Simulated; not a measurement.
# linear Pd chain: how converged is the conductance?

How cheap may the settings be?

Method: DFT PBE, plane waves, PAW; relaxation of a chain's period, in the first sound run; inputs show where later runs differ.

Most raw output is cut from this account.

**1. Set-up**

The cell holds 1 atom: 1 Pd. Its edges and angles: a = 7.500 Å, b = 7.500 Å, c = 2.585 Å, α = 90.0°, β = 90.0°, γ = 90.0°. Vacuum lies along a and b. The structure's axis is c.

**2. Relaxation of atoms and period**

Band widths follow the bond lengths, so the chain is relaxed first. The atoms and the third cell vector are free; the box across stays fixed as vacuum. Moments are seeded so that a magnetic state can form if it lies lower. A Fermi-Dirac smearing is set since the result may be a metal. The pressure printed is a third of the stress's trace over the whole box, vacuum included; only the stress along the axis is relaxed.

input.yaml reads:

```yaml
crystal:
  lattice:
    - [7.5, 0.0, 0.0]
    - [0.0, 7.5, 0.0]
    - [0.0, 0.0, 2.5854]
  atoms:
    - { symbol: Pd, position: [0.5, 0.5, 0.0], spin: 0.6 }
magnetization:
  spin_polarized: true
kpoints:
  mp_grid: { grid: [1, 1, 31] }
scf:
  occupations: { method: fermi_dirac, width: 0.05 }
hamiltonian:
  xc: pbe
relax:
  cell: { fix: [a, b, alpha, beta, gamma] }
  max_steps: 60
```

Run with:

```sh
$ dft run input.yaml --threads 4 --pin off --max-ram 8192MiB --backend cpu --events-out ev --progress --plain --runs-dir out
```

Run time: 7.8 s. Hardware: 4 threads of AMD EPYC 9R45, shared host; peak memory 0.53 GiB; 7.4 s of CPU time.

Relaxation path:

| step | energy less that of the first step (eV) | largest force component (eV/Å) | pressure (GPa) | volume (Å³) |
| --- | --- | --- | --- | --- |
| 1 | 0.0000 | 0.0000 | -0.75 | 145.43 |
| 2 | -0.0471 | 0.0000 | -0.41 | 140.52 |
| 3 | -0.0605 | 0.0000 | -0.08 | 136.01 |
| 4* | -0.0594 | 0.0000 | -0.08 | 136.01 |

Relaxation steps marked * repeat the geometry before them on a plane-wave basis chosen anew for their cell, so energy and pressure can jump there.

| cell as run | before | after | change |
| --- | --- | --- | --- |
| c (Å) | 2.585 | 2.418 | -6.5 % |

The relaxed structure:

```xyz
1
Lattice="7.5000 0.0000 0.0000 0.0000 7.5000 0.0000 0.0000 0.0000 2.4179" Properties=species:S:1:pos:R:3
Pd    3.7500    3.7500    0.0000
```

Numbers from this step:

- energy at zero smearing: -6970.3671 eV
- total moment: 0.2697 μB
- absolute moment: 0.2703 μB
- cell length along the wire: 2.418 Å

Site moment by atom:

| atom | site moment (μB) |
| --- | --- |
| Pd1 | 0.237 |

The cell's length comes to 2.418 Å with an absolute moment of 0.27 μB a cell.

**3. The open system, lattice sites 14, setting base run**

This step: DFT PBE, plane waves, PAW; transmission of a junction in a chain.

System of this step: linear Pd chain, one bond stretched by 0.9 Å. The cell holds 14 atoms: 14 Pd. Cell: a = 7.500 Å, b = 7.500 Å, c = 34.751 Å, α = 90.0°, β = 90.0°, γ = 90.0°. Vacuum lies along a and b. The structure's axis is c.

The base run has 14 atoms, a box of 7.5 Å, 420 eV and a smearing of 0.05 eV. The cell is read as a scatterer between two semi-infinite leads, named by two sites one period apart, and the states in its potential are matched to the leads' at each energy.

input.yaml reads:

```yaml
crystal:
  lattice:
    - [7.5, 0.0, 0.0]
    - [0.0, 7.5, 0.0]
    - [0.0, 0.0, 34.751276177]
  atoms:
    - { symbol: Pd, position: [0.5, 0.5, 0.0], spin: 0.24 }
    - { symbol: Pd, position: [0.5, 0.5, 0.069578691], spin: 0.24 }
    - { symbol: Pd, position: [0.5, 0.5, 0.139157382], spin: 0.24 }
    - { symbol: Pd, position: [0.5, 0.5, 0.208736072], spin: 0.24 }
    - { symbol: Pd, position: [0.5, 0.5, 0.278314763], spin: 0.24 }
    - { symbol: Pd, position: [0.5, 0.5, 0.347893454], spin: 0.24 }
    - { symbol: Pd, position: [0.5, 0.5, 0.417472145], spin: 0.24 }
    - { symbol: Pd, position: [0.5, 0.5, 0.512949165], spin: 0.24 }
    - { symbol: Pd, position: [0.5, 0.5, 0.582527855], spin: 0.24 }
    - { symbol: Pd, position: [0.5, 0.5, 0.652106546], spin: 0.24 }
    - { symbol: Pd, position: [0.5, 0.5, 0.721685237], spin: 0.24 }
    - { symbol: Pd, position: [0.5, 0.5, 0.791263928], spin: 0.24 }
    - { symbol: Pd, position: [0.5, 0.5, 0.860842618], spin: 0.24 }
    - { symbol: Pd, position: [0.5, 0.5, 0.930421309], spin: 0.24 }
magnetization:
  spin_polarized: true
kpoints:
  mp_grid: { grid: [1, 1, 4] }
scf:
  occupations: { method: fermi_dirac, width: 0.05 }
hamiltonian:
  xc: pbe
output:
  transmission:
    e_range: [-2, 2]
    de: 0.035
    kmesh: [1, 1]
    reduced_basis: true
    leads: [[13, 0]]
  write_potential: true
  write_density: true
  volumetric_format: npy
```

Wall time 54 s (4 threads); peak memory 5.3 GiB; 3.4 min of CPU time.

Numbers from this step:

```
energy at zero smearing                                       : -97584.6132 eV
total moment                                                  : 2.976 μB
absolute moment                                               : 7.016 μB
transmission at the energy nearest the Fermi level, spin up   : 0.7664
transmission at the energy nearest the Fermi level, spin down : 0.5198
channels at the energy nearest the Fermi level, spin up       : 4
channels at the energy nearest the Fermi level, spin down     : 1
step of the lead's Hamiltonian                                : 53.7 meV
conductance of the lead as this run defines it                : 2.752 G₀
conductance of the junction                                   : 0.7708 G₀
```

Transmission against energy, zero at the Fermi level:

| energy (eV) | spin up | spin down |
| --- | --- | --- |
| -2.000 | 0.313 | 0.262 |
| -1.790 | 0.380 | 0.316 |
| -1.615 | 0.436 | 0.355 |
| -1.405 | 0.481 | 0.403 |
| -1.195 | 0.528 | 0.484 |
| -0.985 | 0.625 | 0.556 |
| -0.810 | 0.926 | 0.504 |
| -0.670 | 1.70 | 0.473 |
| -0.600 | 1.59 | 0.487 |
| -0.425 | 2.31 | 0.834 |
| -0.390 | 2.21 | 0.943 |
| -0.215 | 1.05 | 2.06 |
| -0.145 | 0.844 | 2.30 |
| -0.005 | 0.766 | 0.520 |
| 0.205 | 0.761 | 0.993 |
| 0.415 | 0.812 | 0.778 |
| 0.590 | 0.867 | 0.823 |
| 0.800 | 0.906 | 0.853 |
| 1.010 | 0.922 | 0.879 |
| 1.185 | 0.929 | 0.899 |
| 1.395 | 0.938 | 0.919 |
| 1.605 | 0.950 | 0.934 |
| 1.815 | 0.962 | 0.945 |

Open channels of the lead against energy, zero at the Fermi level:

| energy (eV) | spin up | spin down |
| --- | --- | --- |
| -2.00 | 3 | 3 |
| -1.90 | 3 | 3 |
| -1.79 | 3 | 3 |
| -1.69 | 3 | 3 |
| -1.58 | 3 | 3 |
| -1.48 | 3 | 5 |
| -1.37 | 3 | 5 |
| -1.23 | 5 | 5 |
| -1.12 | 5 | 5 |
| -1.02 | 5 | 5 |
| -0.92 | 5 | 5 |
| -0.81 | 5 | 3 |
| -0.70 | 5 | 4 |
| -0.60 | 5 | 4 |
| -0.49 | 4 | 4 |
| -0.39 | 4 | 4 |
| -0.28 | 4 | 4 |
| -0.18 | 4 | 4 |
| -0.07 | 4 | 2 |
| -0.01 | 4 | 1 |
| 0.07 | 4 | 1 |
| 0.17 | 4 | 1 |
| 0.28 | 4 | 1 |
| 0.38 | 3 | 1 |
| 0.48 | 1 | 1 |
| 0.59 | 1 | 1 |
| 0.69 | 1 | 1 |
| 0.80 | 1 | 1 |
| 0.91 | 1 | 1 |
| 1.01 | 1 | 1 |
| 1.11 | 1 | 1 |
| 1.22 | 1 | 1 |
| 1.36 | 1 | 1 |
| 1.47 | 1 | 1 |
| 1.57 | 1 | 1 |
| 1.68 | 1 | 1 |
| 1.78 | 1 | 1 |
| 1.89 | 1 | 1 |
| 1.99 | 1 | 1 |

Site moment by atom:

| atom | site moment (μB) |
| --- | --- |
| Pd1 | -0.483 |
| Pd2 | -0.322 |
| Pd3 | -0.007 |
| Pd4 | 0.373 |
| Pd5 | 0.580 |
| Pd6 | 0.643 |
| Pd7 | 0.465 |
| Pd8 | 0.465 |
| Pd9 | 0.643 |
| Pd10 | 0.580 |
| Pd11 | 0.373 |
| Pd12 | -0.007 |
| Pd13 | -0.322 |
| Pd14 | -0.483 |

By hand: the program gives 1.0617 × 10^14 S/m² over the cell's cross-section of 56.25 Å² = 5.625 × 10^-19 m², so one cell conducts 5.972 × 10^-5 S. Divided by G0 = 2e²/h = 7.748 × 10^-5 S this is 0.771 G0, a resistance of 16.7 kΩ.

The conductance is 0.771 G₀, with 4 spin-up and 1 spin-down channels open in the lead; the transmission at the nearest energy alone would give 0.643 G₀, so T(E) varies within the thermal window. The lead's Hamiltonian steps by 53.7 meV, which the program calls too much for a lead. The largest term of the program's error estimate is 46 %.

**4. Transmission, lattice sites 8, k-mesh 1×1×6**

System of this step: linear Pd chain, one bond stretched by 0.9 Å. The cell holds 8 atoms: 8 Pd. Cell: a = 7.500 Å, b = 7.500 Å, c = 20.244 Å, α = 90.0°, β = 90.0°, γ = 90.0°. Vacuum lies along a and b. The structure's axis is c.

From the base run, the number of lead atoms is changed: the potential has to level off between the scatterer and its image for the ends to act as leads. Against the base run, the mesh along the wire has 6 points against 4.

input.yaml reads:

```yaml
crystal:
  lattice:
    - [7.5, 0.0, 0.0]
    - [0.0, 7.5, 0.0]
    - [0.0, 0.0, 20.2435863868]
  atoms:
    - { symbol: Pd, position: [0.5, 0.5, 0.0], spin: 0.24 }
    - { symbol: Pd, position: [0.5, 0.5, 0.119442684], spin: 0.24 }
    - { symbol: Pd, position: [0.5, 0.5, 0.238885369], spin: 0.24 }
    - { symbol: Pd, position: [0.5, 0.5, 0.358328053], spin: 0.24 }
    - { symbol: Pd, position: [0.5, 0.5, 0.522229263], spin: 0.24 }
    - { symbol: Pd, position: [0.5, 0.5, 0.641671947], spin: 0.24 }
    - { symbol: Pd, position: [0.5, 0.5, 0.761114631], spin: 0.24 }
    - { symbol: Pd, position: [0.5, 0.5, 0.880557316], spin: 0.24 }
magnetization:
  spin_polarized: true
kpoints:
  mp_grid: { grid: [1, 1, 6] }
scf:
  occupations: { method: fermi_dirac, width: 0.05 }
hamiltonian:
  xc: pbe
output:
  transmission:
    e_range: [-2, 2]
    de: 0.035
    kmesh: [1, 1]
    reduced_basis: true
    leads: [[7, 0]]
  write_potential: true
  write_density: true
  volumetric_format: npy
```

Elapsed: 24 s, on 4 threads; peak memory 2.4 GiB; 87 s of CPU time.

The run finished; it serves as a test, and its numbers are not taken as the result.

**5. Transmission between the leads, lattice sites 10, k-mesh 1×1×5**

System of this step: linear Pd chain, one bond stretched by 0.9 Å. The cell holds 10 atoms: 10 Pd. Its edges and angles: a = 7.500 Å, b = 7.500 Å, c = 25.079 Å, α = 90.0°, β = 90.0°, γ = 90.0°. Vacuum lies along a and b. The structure's axis is c.

From the base run, the number of lead atoms is changed: the potential has to level off between the scatterer and its image for the ends to act as leads. Against the base run, the mesh along the wire has 5 points against 4.

input.yaml reads:

```yaml
crystal:
  lattice:
    - [7.5, 0.0, 0.0]
    - [0.0, 7.5, 0.0]
    - [0.0, 0.0, 25.0794829835]
  atoms:
    - { symbol: Pd, position: [0.5, 0.5, 0.0], spin: 0.24 }
    - { symbol: Pd, position: [0.5, 0.5, 0.096411409], spin: 0.24 }
    - { symbol: Pd, position: [0.5, 0.5, 0.192822819], spin: 0.24 }
    - { symbol: Pd, position: [0.5, 0.5, 0.289234228], spin: 0.24 }
    - { symbol: Pd, position: [0.5, 0.5, 0.385645637], spin: 0.24 }
    - { symbol: Pd, position: [0.5, 0.5, 0.517942954], spin: 0.24 }
    - { symbol: Pd, position: [0.5, 0.5, 0.614354363], spin: 0.24 }
    - { symbol: Pd, position: [0.5, 0.5, 0.710765772], spin: 0.24 }
    - { symbol: Pd, position: [0.5, 0.5, 0.807177181], spin: 0.24 }
    - { symbol: Pd, position: [0.5, 0.5, 0.903588591], spin: 0.24 }
magnetization:
  spin_polarized: true
kpoints:
  mp_grid: { grid: [1, 1, 5] }
scf:
  occupations: { method: fermi_dirac, width: 0.05 }
hamiltonian:
  xc: pbe
output:
  transmission:
    e_range: [-2, 2]
    de: 0.035
    kmesh: [1, 1]
    reduced_basis: true
    leads: [[9, 0]]
  write_potential: true
  write_density: true
  volumetric_format: npy
```

Wall time 55 s (4 threads); peak memory 3.5 GiB.

The two runs compared:

| quantity | unsound run | this run | difference |
| --- | --- | --- | --- |
| total moment (μB) | 5.6583 | 5.3191 | 0.339 |
| absolute moment (μB) | 5.6854 | 5.5257 | 0.160 |
| transmission at the energy nearest the Fermi level, spin up | 0.73653 | 0.75921 | -0.0227 |
| transmission at the energy nearest the Fermi level, spin down | 1.5550 | 1.4917 | 0.0632 |
| step of the lead's Hamiltonian (meV) | 81.3 | 129.1 | -47.8 |
| conductance of the lead as this run defines it (G₀) | 3.5869 | 3.9971 | -0.410 |
| conductance of the junction (G₀) | 1.1481 | 1.1303 | 0.0178 |

One result that differs is the step of the lead's Hamiltonian, 81.3 meV against 129 meV.

The conductance is 1.13 G₀, with 4 spin-up and 4 spin-down channels open in the lead. The conductance lies +46.6 % from that of the first transmission run. The lead's Hamiltonian steps by 129.1 meV, which the program calls too much for a lead. The largest term of the program's error estimate is 8 %.

**6. The open system, lattice sites 22, k-mesh 1×1×3**

System of this step: linear Pd chain, one bond stretched by 0.9 Å. The cell holds 22 atoms: 22 Pd. Cell: a = 7.500 Å, b = 7.500 Å, c = 54.095 Å, α = 90.0°, β = 90.0°, γ = 90.0°. Vacuum lies along a and b. The structure's axis is c.

From the base run, the number of lead atoms is changed: the potential has to level off between the scatterer and its image for the ends to act as leads. Against the base run, the mesh along the wire has 3 points against 4.

input.yaml reads:

```yaml
crystal:
  lattice:
    - [7.5, 0.0, 0.0]
    - [0.0, 7.5, 0.0]
    - [0.0, 0.0, 54.0948625638]
  atoms:
    - { symbol: Pd, position: [0.5, 0.5, 0.0], spin: 0.24 }
    - { symbol: Pd, position: [0.5, 0.5, 0.044698298], spin: 0.24 }
    - { symbol: Pd, position: [0.5, 0.5, 0.089396596], spin: 0.24 }
    - { symbol: Pd, position: [0.5, 0.5, 0.134094895], spin: 0.24 }
    - { symbol: Pd, position: [0.5, 0.5, 0.178793193], spin: 0.24 }
    - { symbol: Pd, position: [0.5, 0.5, 0.223491491], spin: 0.24 }
    - { symbol: Pd, position: [0.5, 0.5, 0.268189789], spin: 0.24 }
    - { symbol: Pd, position: [0.5, 0.5, 0.312888087], spin: 0.24 }
    - { symbol: Pd, position: [0.5, 0.5, 0.357586386], spin: 0.24 }
    - { symbol: Pd, position: [0.5, 0.5, 0.402284684], spin: 0.24 }
    - { symbol: Pd, position: [0.5, 0.5, 0.446982982], spin: 0.24 }
    - { symbol: Pd, position: [0.5, 0.5, 0.50831872], spin: 0.24 }
    - { symbol: Pd, position: [0.5, 0.5, 0.553017018], spin: 0.24 }
    - { symbol: Pd, position: [0.5, 0.5, 0.597715316], spin: 0.24 }
    - { symbol: Pd, position: [0.5, 0.5, 0.642413614], spin: 0.24 }
    - { symbol: Pd, position: [0.5, 0.5, 0.687111913], spin: 0.24 }
    - { symbol: Pd, position: [0.5, 0.5, 0.731810211], spin: 0.24 }
    - { symbol: Pd, position: [0.5, 0.5, 0.776508509], spin: 0.24 }
    - { symbol: Pd, position: [0.5, 0.5, 0.821206807], spin: 0.24 }
    - { symbol: Pd, position: [0.5, 0.5, 0.865905105], spin: 0.24 }
    - { symbol: Pd, position: [0.5, 0.5, 0.910603404], spin: 0.24 }
    - { symbol: Pd, position: [0.5, 0.5, 0.955301702], spin: 0.24 }
magnetization:
  spin_polarized: true
kpoints:
  mp_grid: { grid: [1, 1, 3] }
scf:
  occupations: { method: fermi_dirac, width: 0.05 }
hamiltonian:
  xc: pbe
output:
  transmission:
    e_range: [-2, 2]
    de: 0.035
    kmesh: [1, 1]
    reduced_basis: true
    leads: [[21, 0]]
  write_potential: true
  write_density: true
  volumetric_format: npy
```

It took 97 s on 4 threads; peak memory 6.6 GiB.

The conductance is 0.700 G₀, with 1 spin-up and 4 spin-down channels open in the lead. The conductance lies -9.1 % from that of the first transmission run. The lead's Hamiltonian steps by 86.0 meV, which the program calls too much for a lead. The largest term of the program's error estimate is 42 %.

**7. Transmission between the leads, box width 5 Å**

System of this step: linear Pd chain, one bond stretched by 0.9 Å. The cell holds 14 atoms: 14 Pd. Cell: a = 5.000 Å, b = 5.000 Å, c = 34.751 Å, α = 90.0°, β = 90.0°, γ = 90.0°. The structure's axis is c.

From the base run, the box is changed in width: a narrow box couples the chain to its images, a wide one costs plane waves.

input.yaml reads:

```yaml
crystal:
  lattice:
    - [5.0, 0.0, 0.0]
    - [0.0, 5.0, 0.0]
    - [0.0, 0.0, 34.751276177]
  atoms:
    - { symbol: Pd, position: [0.5, 0.5, 0.0], spin: 0.24 }
    - { symbol: Pd, position: [0.5, 0.5, 0.069578691], spin: 0.24 }
    - { symbol: Pd, position: [0.5, 0.5, 0.139157382], spin: 0.24 }
    - { symbol: Pd, position: [0.5, 0.5, 0.208736072], spin: 0.24 }
    - { symbol: Pd, position: [0.5, 0.5, 0.278314763], spin: 0.24 }
    - { symbol: Pd, position: [0.5, 0.5, 0.347893454], spin: 0.24 }
    - { symbol: Pd, position: [0.5, 0.5, 0.417472145], spin: 0.24 }
    - { symbol: Pd, position: [0.5, 0.5, 0.512949165], spin: 0.24 }
    - { symbol: Pd, position: [0.5, 0.5, 0.582527855], spin: 0.24 }
    - { symbol: Pd, position: [0.5, 0.5, 0.652106546], spin: 0.24 }
    - { symbol: Pd, position: [0.5, 0.5, 0.721685237], spin: 0.24 }
    - { symbol: Pd, position: [0.5, 0.5, 0.791263928], spin: 0.24 }
    - { symbol: Pd, position: [0.5, 0.5, 0.860842618], spin: 0.24 }
    - { symbol: Pd, position: [0.5, 0.5, 0.930421309], spin: 0.24 }
magnetization:
  spin_polarized: true
kpoints:
  mp_grid: { grid: [1, 1, 4] }
scf:
  occupations: { method: fermi_dirac, width: 0.05 }
hamiltonian:
  xc: pbe
output:
  transmission:
    e_range: [-2, 2]
    de: 0.035
    kmesh: [1, 1]
    reduced_basis: true
    leads: [[13, 0]]
  write_potential: true
  write_density: true
  volumetric_format: npy
```

The job ended after 1.9 min (4 threads; peak memory 3.2 GiB; 7.3 min of CPU time).

The run finished; it serves as a test, and its numbers are not taken as the result.

The two runs compared:

| quantity | this run | sound run | difference |
| --- | --- | --- | --- |
| energy at zero smearing (eV) | -97590.60 | -97584.61 | -5.99 |
| total moment (μB) | 1.5091 | 2.9755 | -1.47 |
| absolute moment (μB) | 7.6926 | 7.0164 | 0.676 |
| transmission at the energy nearest the Fermi level, spin up | 0.83879 | 0.76640 | 0.0724 |
| transmission at the energy nearest the Fermi level, spin down | 0.91561 | 0.51979 | 0.396 |
| channels at the energy nearest the Fermi level, spin down | 4 | 1 | 3 |
| step of the lead's Hamiltonian (meV) | 41.8 | 53.7 | -11.9 |
| conductance of the lead as this run defines it (G₀) | 3.7099 | 2.7518 | 0.958 |
| conductance of the junction (G₀) | 0.88144 | 0.77078 | 0.111 |

One result that differs is the channels at the energy nearest the Fermi level, spin down, 4 against 1.

**8. The open system, box width 6 Å**

The cell differs from the one that the last finished run ended in (a 5.000 → 6.000 Å, b 5.000 → 6.000 Å).

input.yaml, as its differences from that of step 7:

```diff
@@ -2,4 +2,4 @@
   lattice:
-    - [5.0, 0.0, 0.0]
-    - [0.0, 5.0, 0.0]
+    - [6.0, 0.0, 0.0]
+    - [0.0, 6.0, 0.0]
     - [0.0, 0.0, 34.751276177]
```

Wall time 65 s (4 threads); peak memory 4.2 GiB; 4.1 min of CPU time.

The transmission by energy, zero at the Fermi level:

| energy (eV) | spin up | spin down |
| --- | --- | --- |
| -2.000 | 0.298 | 0.244 |
| -1.790 | 0.362 | 0.297 |
| -1.615 | 0.420 | 0.338 |
| -1.405 | 0.467 | 0.383 |
| -1.195 | 0.517 | 0.447 |
| -0.985 | 0.634 | 0.507 |
| -0.810 | 0.892 | 0.520 |
| -0.705 | 1.56 | 0.493 |
| -0.600 | 1.73 | 0.549 |
| -0.460 | 2.27 | 0.800 |
| -0.390 | 2.17 | 0.967 |
| -0.215 | 1.14 | 1.91 |
| -0.145 | 0.942 | 2.20 |
| -0.005 | 0.830 | 0.868 |
| 0.205 | 0.773 | 0.983 |
| 0.415 | 0.823 | 0.811 |
| 0.590 | 0.883 | 0.841 |
| 0.800 | 0.918 | 0.862 |
| 1.010 | 0.927 | 0.884 |
| 1.185 | 0.931 | 0.903 |
| 1.395 | 0.939 | 0.922 |
| 1.605 | 0.952 | 0.935 |
| 1.815 | 0.964 | 0.945 |

The conductance is 0.866 G₀, with 4 spin-up and 2 spin-down channels open in the lead. The conductance lies +12.3 % from that of the first transmission run. The cell's energy moves by -1.68 eV against the base run, a measure of how much the chain feels its images. The lead's Hamiltonian steps by 45.1 meV, which the program calls too much for a lead. The largest term of the program's error estimate is 31 %.

**9. The open system, box width 10 Å**

The cell differs from that of the last finished run only in the vacuum's length (a 6.000 → 10.000 Å, b 6.000 → 10.000 Å).

input.yaml, as its differences from that of step 8:

```diff
@@ -2,4 +2,4 @@
   lattice:
-    - [6.0, 0.0, 0.0]
-    - [0.0, 6.0, 0.0]
+    - [10.0, 0.0, 0.0]
+    - [0.0, 10.0, 0.0]
     - [0.0, 0.0, 34.751276177]
```

Run time: 2.4 min. Hardware: 4 threads; peak memory 6.9 GiB.

The conductance is 0.735 G₀, with 4 spin-up and 1 spin-down channels open in the lead; the transmission at the nearest energy alone would give 0.616 G₀, so T(E) varies within the thermal window. The conductance lies -4.6 % from that of the first transmission run. The cell's energy moves by +0.32 eV against the base run, a measure of how much the chain feels its images. The lead's Hamiltonian steps by 54.6 meV, which the program calls too much for a lead. The largest term of the program's error estimate is 51 %.

(Continued in part 2 of 2.)

[Logs are printed without paths, hosts, clocks, repeated set-up lines and the standing remarks that a program may print on its own settings, such as how far it seeks lower states.]

[Hosts, paths, dates, database ids (printed as entryN), source tags and the programs' standing remarks are cut or masked in the printed files.]
